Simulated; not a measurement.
## What other settings do to the phonons of KTaSe3 (model cell, started as cubic perovskite with Ta in the octahedra)

Which inputs matter for the phonons of KTaSe3 (model cell, started as cubic perovskite with Ta in the octahedra), and which break the run?

Method: DFT LDA, scalar-relativistic, plane waves, PAW.

Most raw output is cut from this account.

The structure was built from a prototype and need not be the compound's stable phase.

## Step 1: The structure

It takes space group Pm-3m (No. 221, cubic). Conventional cell: a = 4.998 Å, b = 4.998 Å, c = 4.998 Å, α = 90.00°, β = 90.00°, γ = 90.00°. K has 12 Se at 3.53 Å nearest. Nearest to Ta lie 6 Se at 2.50 Å. Se has 2 Ta at 2.50 Å and 4 K at 3.53 Å nearest. Farther neighbours and most contacts between anions are not listed.

## Step 2: The dispersion

The cell comes from relaxations at this level that are not shown. Stability and thermal properties need the whole zone. Linear response on a 2×2×2 q mesh gives force constants as far as a supercell of that size would.

Input file input.yaml:

```yaml
crystal:
  lattice:
    - [4.9979636076, 0.0, 0.0]
    - [0.0, 4.9979636076, 0.0]
    - [0.0, 0.0, 4.9979636076]
  atoms:
    - { symbol: K, position: [0.0, 0.0, 0.0] }
    - { symbol: Ta, position: [0.5, 0.5, 0.5] }
    - { symbol: Se, position: [0.5, 0.5, 0.0] }
    - { symbol: Se, position: [0.5, 0.0, 0.5] }
    - { symbol: Se, position: [0.0, 0.5, 0.5] }
kpoints:
  mp_grid: { grid: [6, 6, 6] }
hamiltonian:
  xc: lda
scf:
  occupations: { method: methfessel_paxton, width: 0.15 }
output:
  eigenvalues: true
phonons:
  method: dfpt
  qmesh: [2, 2, 2]
  temperatures: { t_max: 1000, t_step: 50 }
  qpath:
    path:
      - [[0.0, 0.0, 0.0], [0.0, 0.5, 0.0], [0.5, 0.5, 0.0], [0.0, 0.0, 0.0], [0.5, 0.5, 0.5], [0.0, 0.5, 0.0]]
      - [[0.5, 0.5, 0.5], [0.5, 0.5, 0.0]]
    npoints: 10
```

On the command line:

```bash
$ dft run input.yaml --threads 8 --pin off --max-ram 14336MiB --backend cpu --events-out ev --progress --plain --runs-dir out
```

The job ended after 4.4 min (8 threads of Intel Xeon Platinum 8375C at 2.90GHz (Ice Lake), shared host; peak memory 1.4 GiB; 20 min of CPU time).

Numbers from this step:

- volume per atom: 24.97 Å³
- gap on the k-mesh: 0 eV
- sum-rule residual before enforcement: 2.41e-5 eV/Å²
- lowest frequency on the path: -50.89 cm⁻¹
- point group: m-3m
- highest frequency on the path or at a solved wavevector: 303.6 cm⁻¹
- highest optical mode at the zone centre (no LO-TO term): 232.3 cm⁻¹
- lowest optical zone-centre mode: 51.99 cm⁻¹
- lowest mode on the q mesh (acoustic modes at Γ apart): -50.89 cm⁻¹

Frequencies (cm⁻¹) solved at each irreducible wavevector; negative means imaginary. Frequencies by wavevector, by row:

```csv
q in reciprocal lattice units,star,mode 1,mode 2,mode 3,mode 4,mode 13,mode 14,mode 15
0 0 0,1,0,0,0,52,232.3,232.3,232.3
0 0 -0.5,3,14.4,14.4,66.6,66.6,230.6,230.6,270.1
0 -0.5 -0.5,3,-49.1,-20.1,66.2,66.2,158.4,229.2,287.7
-0.5 -0.5 -0.5,1,-50.9,-50.9,-50.9,70.9,156,156,303.6
```

Symmetry leaves 4 wavevectors to solve. The lowest mode among them, the acoustic zeros apart, lies at q = (-0.5, -0.5, -0.5) and is imaginary, 50.9i cm⁻¹, so the energy falls along it.

## Step 3: Test: listed wavevectors

The change under test: listed wavevectors. Wavevectors can be solved one by one, with no interpolation.

input.yaml, the sections that differ from step 2:

```yaml
phonons:
  method: dfpt
  qpoints: [[0.5, 0, 0], [0.5, 0.5, 0], [0.25, 0, 0]]
# crystal, kpoints, hamiltonian, scf, output: as in step 2
```

Wall time 5.3 s (8 threads); peak memory 0.81 GiB.

The run ended with an error after its SCF cycle had converged; no result of it is taken.

The program's message: “the 6x6x6 k mesh cannot serve 1 of the 3 requested q, among them q = (0.25, 0, 0) of phonons.qpoints (the mesh's divisions times q: (1.5, 0, 0)), which it misses, and this state has partly filled band …”

## Step 4: Test: the unrelaxed cell

The change under test: the unrelaxed cell. Away from rest the second derivatives are not those of a minimum. Against the base run the input also has a cap on SCF iterations.

Input file input.yaml:

```yaml
crystal:
  lattice:
    - [5.1352, 0.0, 0.0]
    - [0.0, 5.1352, 0.0]
    - [0.0, 0.0, 5.1352]
  atoms:
    - { symbol: K, position: [0.0, 0.0, 0.0] }
    - { symbol: Ta, position: [0.5, 0.5, 0.5] }
    - { symbol: Se, position: [0.5, 0.5, 0.0] }
    - { symbol: Se, position: [0.5, 0.0, 0.5] }
    - { symbol: Se, position: [0.0, 0.5, 0.5] }
kpoints:
  mp_grid: { grid: [6, 6, 6] }
hamiltonian:
  xc: lda
scf:
  occupations: { method: methfessel_paxton, width: 0.15 }
  max_iter: 50
output:
  eigenvalues: true
phonons:
  method: dfpt
  qmesh: [2, 2, 2]
  temperatures: { t_max: 1000, t_step: 50 }
  qpath:
    path:
      - [[0.0, 0.0, 0.0], [0.0, 0.5, 0.0], [0.5, 0.5, 0.0], [0.0, 0.0, 0.0], [0.5, 0.5, 0.5], [0.0, 0.5, 0.0]]
      - [[0.5, 0.5, 0.5], [0.5, 0.5, 0.0]]
    npoints: 10
```

Wall time 2.6 min (8 threads); peak memory 1.5 GiB; 17 min of CPU time.

The run finished. A setting was moved off its sound value on purpose, so it serves as a test and not as the result.

The fault put into the input: phonons at the unrelaxed input cell.

## Step 5: Results

| Quantity | Value |
| --- | --- |
| highest optical mode at the zone centre (no LO-TO term), base | 232 cm⁻¹ |
| lowest optical zone-centre mode, base | 52.0 cm⁻¹ |

With listed wavevectors the run ended with an error. With the unrelaxed cell the modes on the same q mesh, paired by rank, move by up to 96.8 cm⁻¹, and the result is not to be trusted. The base run itself has imaginary modes: it ran to its end, but the structure is not a minimum. With no gap, or one that is small against the smearing, the frequencies hang on the k mesh and the smearing, most of all near Kohn anomalies. Spin-orbit coupling is left out, which can matter for the heavy elements here. The starting cell was built on a prototype and not taken from a measurement, so the phase need not exist. These are harmonic frequencies at zero temperature: anharmonic shifts, linewidths and thermal expansion are left out.

[Logs are printed without paths, hosts, clocks, repeated set-up lines and the standing remarks that a program may print on its own settings, such as how far it seeks lower states.]

[Hosts, paths, dates, database ids (printed as entryN), source tags and the programs' standing remarks are cut or masked in the printed files.]
